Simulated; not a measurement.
**Hybrid functionals on random alloy of the zinc-blende GaP-InP line, x = 0.75 (64 atoms)**

Aim: see how levels and forces of random alloy of the zinc-blende GaP-InP line, x = 0.75 (64 atoms) change from semilocal to hybrid functionals, and at what cost.

Method: Kohn-Sham DFT, PBE, PAW (set soft_2), plane waves.

### 1. The starting structure

The cell holds 64 atoms: 8 Ga, 32 P and 24 In. Its edges and angles: a = 11.695 Å, b = 11.695 Å, c = 11.695 Å, α = 90.0°, β = 90.0°, γ = 90.0°. It derives from GaP (zinc-blende GaP-InP) and InP, repeated 2×2×2. Zinc-blende GaP-InP: 64 atoms, 24 of 32 Ga sites given to In at random, cell and internal coordinates interpolated linearly between the end members (Vegard's rule); not relaxed, displaced by a Gaussian of 0.02 Å. Lattice constants are starting values near those of PBE.

What the set-up can't give: The host structure and its lattice constant were typed by rule, without a check against the phase diagram. Only the Γ point is sampled, in a cell whose shortest periodic width is 12 Å.

### 2. Plane-wave single point

This run is the reference for what follows, at a cutoff of 420 eV.

Contents of input.yaml:

```yaml
crystal:
  lattice:
    - [11.695, 0.0, 0.0]
    - [0.0, 11.695, 0.0]
    - [0.0, 0.0, 11.695]
  atoms:
    - { symbol: Ga, position: [0.00278, 0.99895, 0.9991] }
    - { symbol: P, position: [0.12317, 0.12648, 0.12106] }
    - { symbol: In, position: [0.00298, 0.2487, 0.25055] }
    - { symbol: P, position: [0.12457, 0.3775, 0.37148] }
    - { symbol: In, position: [0.24945, 0.99934, 0.25194] }
    - { symbol: P, position: [0.37312, 0.12471, 0.3735] }
    - { symbol: Ga, position: [0.25007, 0.251, 0.99812] }
    - { symbol: P, position: [0.37696, 0.37654, 0.12586] }
    - { symbol: Ga, position: [0.00154, 0.99883, 0.49979] }
    - { symbol: P, position: [0.1234, 0.12454, 0.62591] }
    - { symbol: In, position: [0.99882, 0.24932, 0.74882] }
    - { symbol: P, position: [0.12355, 0.37385, 0.87498] }
    - { symbol: Ga, position: [0.24809, 0.0004, 0.75284] }
    - { symbol: P, position: [0.37627, 0.12467, 0.87348] }
    - { symbol: In, position: [0.24872, 0.25289, 0.50009] }
    - { symbol: P, position: [0.37391, 0.37533, 0.62859] }
    - { symbol: In, position: [0.00021, 0.50106, 0.00051] }
    - { symbol: P, position: [0.1244, 0.62305, 0.1244] }
    - { symbol: Ga, position: [0.99964, 0.751, 0.25143] }
    - { symbol: P, position: [0.12659, 0.87549, 0.37651] }
    - { symbol: In, position: [0.24871, 0.50214, 0.25088] }
    - { symbol: P, position: [0.37449, 0.62584, 0.37487] }
    - { symbol: In, position: [0.25194, 0.7526, 0.00374] }
    - { symbol: P, position: [0.37261, 0.87253, 0.12414] }
    - { symbol: In, position: [0.00027, 0.5015, 0.50054] }
    - { symbol: P, position: [0.12154, 0.62448, 0.62642] }
    - { symbol: In, position: [0.00039, 0.7513, 0.74962] }
    - { symbol: P, position: [0.12466, 0.87532, 0.8757] }
    - { symbol: Ga, position: [0.25034, 0.5002, 0.74885] }
    - { symbol: P, position: [0.37565, 0.62521, 0.87693] }
    - { symbol: In, position: [0.25205, 0.75032, 0.49936] }
    - { symbol: P, position: [0.37391, 0.87572, 0.62513] }
    - { symbol: In, position: [0.49941, 7.0e-05, 0.99894] }
    - { symbol: P, position: [0.62619, 0.12424, 0.12709] }
    - { symbol: In, position: [0.50069, 0.25102, 0.24813] }
    - { symbol: P, position: [0.62529, 0.37627, 0.37337] }
    - { symbol: In, position: [0.74954, 6.0e-05, 0.24765] }
    - { symbol: P, position: [0.87554, 0.12645, 0.37353] }
    - { symbol: In, position: [0.7506, 0.24776, 0.99993] }
    - { symbol: P, position: [0.87224, 0.37692, 0.1257] }
    - { symbol: In, position: [0.49996, 0.99867, 0.50218] }
    - { symbol: P, position: [0.62836, 0.12182, 0.62711] }
    - { symbol: In, position: [0.50278, 0.25058, 0.74795] }
    - { symbol: P, position: [0.62648, 0.37469, 0.87397] }
    - { symbol: In, position: [0.7479, 0.00094, 0.75136] }
    - { symbol: P, position: [0.87393, 0.12589, 0.87304] }
    - { symbol: In, position: [0.75137, 0.25008, 0.49968] }
    - { symbol: P, position: [0.87483, 0.37649, 0.62628] }
    - { symbol: Ga, position: [0.50091, 0.50024, 0.00013] }
    - { symbol: P, position: [0.62606, 0.6254, 0.12617] }
    - { symbol: Ga, position: [0.49947, 0.74584, 0.25178] }
    - { symbol: P, position: [0.62874, 0.87575, 0.37483] }
    - { symbol: In, position: [0.74977, 0.4998, 0.25003] }
    - { symbol: P, position: [0.87308, 0.62412, 0.37329] }
    - { symbol: In, position: [0.75043, 0.74949, 0.00085] }
    - { symbol: P, position: [0.8747, 0.87669, 0.12537] }
    - { symbol: In, position: [0.50375, 0.49676, 0.49889] }
    - { symbol: P, position: [0.62654, 0.62932, 0.62457] }
    - { symbol: In, position: [0.50007, 0.74961, 0.75228] }
    - { symbol: P, position: [0.62451, 0.87616, 0.87445] }
    - { symbol: In, position: [0.74782, 0.50054, 0.75086] }
    - { symbol: P, position: [0.87721, 0.62481, 0.87394] }
    - { symbol: In, position: [0.75096, 0.75041, 0.50048] }
    - { symbol: P, position: [0.87487, 0.87698, 0.62563] }
kpoints:
  mp_grid: { grid: [1, 1, 1] }
hamiltonian:
  xc: pbe
scf:
  occupations: { method: fixed }
output:
  forces: true
  stress: true
  populations: true
  dos:
    method: { smearing: { sigma: 0.08 } }
    de: 0.1
    projected: { site_lists: { Ga: [Ga], In: [In], P: [P] } }
  eigenvalues: true
  write_density: true
  write_potential: true
  volumetric_format: npy
```

The run is started by

```
> dft run input.yaml --threads 4 --pin off --max-ram 8192MiB --backend cpu --events-out ev --progress --plain --runs-dir out
```

Numbers of over 12 decimals in the logs are rounded to 6 here.

Output:

```text
Engine: dft, x86_64-unknown-linux-gnu
Pseudopotentials: kind: paw
Pseudopotential: Ga, paw, valence charge 13, recommended cutoff 420 eV (normal), Ga.paw
Pseudopotential: P, paw, valence charge 5, recommended cutoff 420 eV (normal), P.paw
Pseudopotential: In, paw, valence charge 13, recommended cutoff 420 eV (normal), In.paw
Functional definition: PBE
  parameter kappa = 0.804
  parameter beta = 0.066725
  exchange = pbe_x(kappa = kappa, mu = beta*pi^2/3)
  correlation = pbe_c(beta = beta)
Crystal: 64 atoms, lattice volume = 1599.561 Å³
Basis set: ecut = 420 eV, 31343 PW (Γ), exchange–correlation on 160×160×160 points (8 copies of the dense FFT grid, shifted against one another)
Bands: 352, of which v1, the nominal top of the filled ones, is band 288 counted from 1 (287 counted from 0)
Symmetry: 1 space group operations
Space group: P1 (ITA 1), of the structure as read, at distance tolerance 1.2e-4 Å
k-points: 1
Non-local potential: Ga, projectors of the file, l = 0: 2, l = 1: 2, l = 2: 3, l = 3: 1
Non-local potential: P, projectors of the file, l = 0: 2, l = 1: 2, l = 2: 2
Non-local potential: In, projectors of the file, l = 0: 2, l = 1: 2, l = 2: 2, l = 3: 2
PAW form: soft (Blöchl's): semilocal exchange-correlation on the pseudo side does not see the compensation charge
PAW one-centre angular grid: Ga, 590 points (default); XC on 64 Gauss nodes
PAW one-centre angular grid: P, 110 points (default); XC on 64 Gauss nodes
PAW one-centre angular grid: In, 590 points (default); XC on 64 Gauss nodes
Initial density: superposition of atomic densities (neutral atoms: chi_scale 0, normalization atom), corrected by the library's trained network
Initial wavefunctions: pseudopotential atomic-orbital guess
Functional: x = pbe(κ = 0.804, μ = 0.219515), c = pbe(β = 0.066725)
SCF iter   1: F=—  HF=-188805.187752 eV  |F-HF|=—  |Δ(HF+E_count)|=         —  Δρ=9.84e-4  dr2=1.77e-2  ethr=1.77e-3  ⟨swp⟩=5.0  Hψ=1317  notcnv=0  defer=59
preconditioner: auto → Resta (q_TF=auto, 2.301 Å⁻¹)  ε∞=3.8  [insulator: Δε(μ)=0.573 eV  Ē_g=13.378 eV  n_scr=340 (ndim 8)  ℏωp=22.3 eV  f_vac=0.025  ε∞_Penn≈3.8]
SCF iter   2: F=—  HF=-188805.177203 eV  |F-HF|=—  |Δ(HF+E_count)|=   1.05e-2  Δρ=4.69e-4  dr2=3.48e-3  ethr=3.08e-6  ⟨swp⟩=3.0  Hψ=697  notcnv=0  defer=62
SCF iter   3: F=—  HF=-188805.178442 eV  |F-HF|=—  |Δ(HF+E_count)|=   1.24e-3  Δρ=2.03e-4  dr2=4.98e-4  ethr=6.04e-7  ⟨swp⟩=2.0  Hψ=583  notcnv=0  defer=62
SCF iter   4: F=—  HF=-188805.178341 eV  |F-HF|=—  |Δ(HF+E_count)|=   1.01e-4  Δρ=6.68e-5  dr2=1.04e-4  ethr=8.64e-8  ⟨swp⟩=2.0  Hψ=581  notcnv=0  defer=62
SCF iter   5: F=—  HF=-188805.178409 eV  |F-HF|=—  |Δ(HF+E_count)|=   6.78e-5  Δρ=2.24e-5  dr2=1.30e-5  ethr=1.81e-8  ⟨swp⟩=2.0  Hψ=581  notcnv=0  defer=62
SCF iter   6: F=—  HF=-188805.178017 eV  |F-HF|=—  |Δ(HF+E_count)|=   3.92e-4  Δρ=6.33e-6  dr2=1.34e-6  ethr=2.26e-9  ⟨swp⟩=2.0  Hψ=421  notcnv=0  defer=62
SCF iter   7: F=—  HF=-188805.178018 eV  |F-HF|=—  |Δ(HF+E_count)|=   7.64e-7  Δρ=2.21e-6  dr2=1.93e-7  ethr=2.32e-10  ⟨swp⟩=3.0  Hψ=644  notcnv=0  defer=62
SCF iter   8: F=-188805.178018 eV  HF=-188805.178018 eV  |F-HF|=3.68e-8  |Δ(HF+E_count)|=   8.80e-8  Δρ=1.08e-6  dr2=3.21e-8  ethr=1.74e-11  ⟨swp⟩=26.0  Hψ=3691  notcnv=0
SCF 1 converged in 8 iterations: F = -188805.178018 eV  dr2 = 3.21e-8
  greatest PAW one-centre occupation: 0.995 electrons in one spin orbital (limit 2), on the Ga atom at site 50 (counted from 0), in its partial waves of l = 2
SCF converged after 8 iterations
Free energy (F): -188805.178018 eV
Harris-Foulkes:  -188805.178018 eV  (|F-HF|=3.68e-8)
Internal energy: -188805.178018 eV  (E = F + TS)
E sigma→0 (E₀):  -188805.178018 eV
Fermi energy:    6.561553 eV
--- Per-component energies (eV) ---
  E_band       = -1964.290406
  E_kinetic    = 8996.292274
  E_local      = -52191.639459  (includes V_loc(G=0)·N_el)
  E_nonlocal   = 13309.805327
  E_hartree    = 21782.708190
  E_xc         = -7666.261650
  E_vxc        = -4765.030963  (∫ρ·V_xc dr)
  E_paw        = -133889.185899  (= ΣΔE_a)
  E_vpaw       = -10879.128071  (= ΣTr[D̂ρ^β])
  E_aug_tail   = -0.000287  (compensation charges beyond the density's cutoff)
  E_ewald      = -39146.896513
  E_smearing   = -0.000000  (= −TS)
  E_closure    = 0.000000  (closes the sum)
  Σ components = -188805.178018   (vs F -188805.178018, Δ=0.00e0)
--- Forces (eV/Å), atoms counted from 1 ---
  atom   1  Ga    -0.24734688     0.15797336    -0.05558850
  atom   2  P      0.39794977    -0.26991856    -0.97387086
  atom   3  In    -0.37564128     0.23738887    -0.30666944
  atom   4  P      0.01954251    -0.11774766     0.46551741
  atom   5  In    -0.11217315     0.12542530    -0.50429828
  atom   6  P      0.31727697     0.22011812     0.29583761
  atom   7  Ga     0.05680187     0.00267412    -0.03895444
  atom   8  P     -0.24093931     0.06149642    -1.36530307
  atom   9  Ga    -0.16122937     0.10989947     0.06017081
  atom  10  P      0.21538650    -1.19584017    -0.19497564
  atom  11  In     0.05109129     0.04522585     0.07820535
  atom  12  P      1.35759766     0.11555664    -0.04922446
  atom  13  Ga     0.04328339     0.03596041    -0.15702111
  atom  14  P     -1.30242274     0.16026039     0.00864766
[...]
atom  63  In     0.23349638     0.13726600    -0.14195575
  atom  64  P      0.63703293     0.54968472    -0.65637310
  max |Σ_I F_I| component: 1.30e-5 eV/Å
--- Stress (GPa, compression-positive) ---
        0.751476       0.085565      -0.021682
        0.085565       0.810373       0.119842
       -0.021682       0.119842       0.815902
  P = ⅓ Tr σ = 0.7926 GPa (7.926 kbar)
--- Band table (eV) ---
  k-point 0: bands = ["-8.0299", "-8.0281", "-8.0269", "-8.0243", [... 336 levels ...], "11.2425", "11.2594", "11.2744", "11.2827", "11.2990", "11.3177", "11.5030", "11.5690", "11.5872", "11.6145", "11.6265", "11.6368"]
--- Löwdin populations: 64 sites ---
  site symbol       q [e]
     0     Ga     12.8863
     1      P      5.1715
     2     In     12.6777
[...]
63      P      5.2289
  spilling = 0.002388 (of n_electrons = 576.000000)
```

Wall time 11 s (4 threads of INTEL XEON PLATINUM 8581C at 2.30GHz (Emerald Rapids), shared host); peak memory 2 GiB; 41 s of CPU time.

Read from the output:

| Quantity | Value |
| --- | --- |
| free energy | -188805.1780 eV |
| free energy per atom | -2950.0809 eV/atom |
| SCF cycles | 8 |
| pressure | 0.7926 GPa |
| r.m.s. force component | 0.4704 eV/Å |
| longest force | 1.617 eV/Å |
| Fermi energy | 6.562 eV |
| gap (highest filled to lowest empty level) | 0.5643 eV |
| spilling of the projection | 0.002388 |

The r.m.s. force component of 0.47 eV/Å and the pressure of 0.79 GPa set the scale for the differences below.

[end of part 1 of 4]

[Logs are printed without paths, hosts, clocks, repeated set-up lines and the standing remarks that a program may print on its own settings, such as how far it seeks lower states.]

[Hosts, paths, dates, database ids (printed as entryN), source tags and the programs' standing remarks are cut or masked in the printed files.]
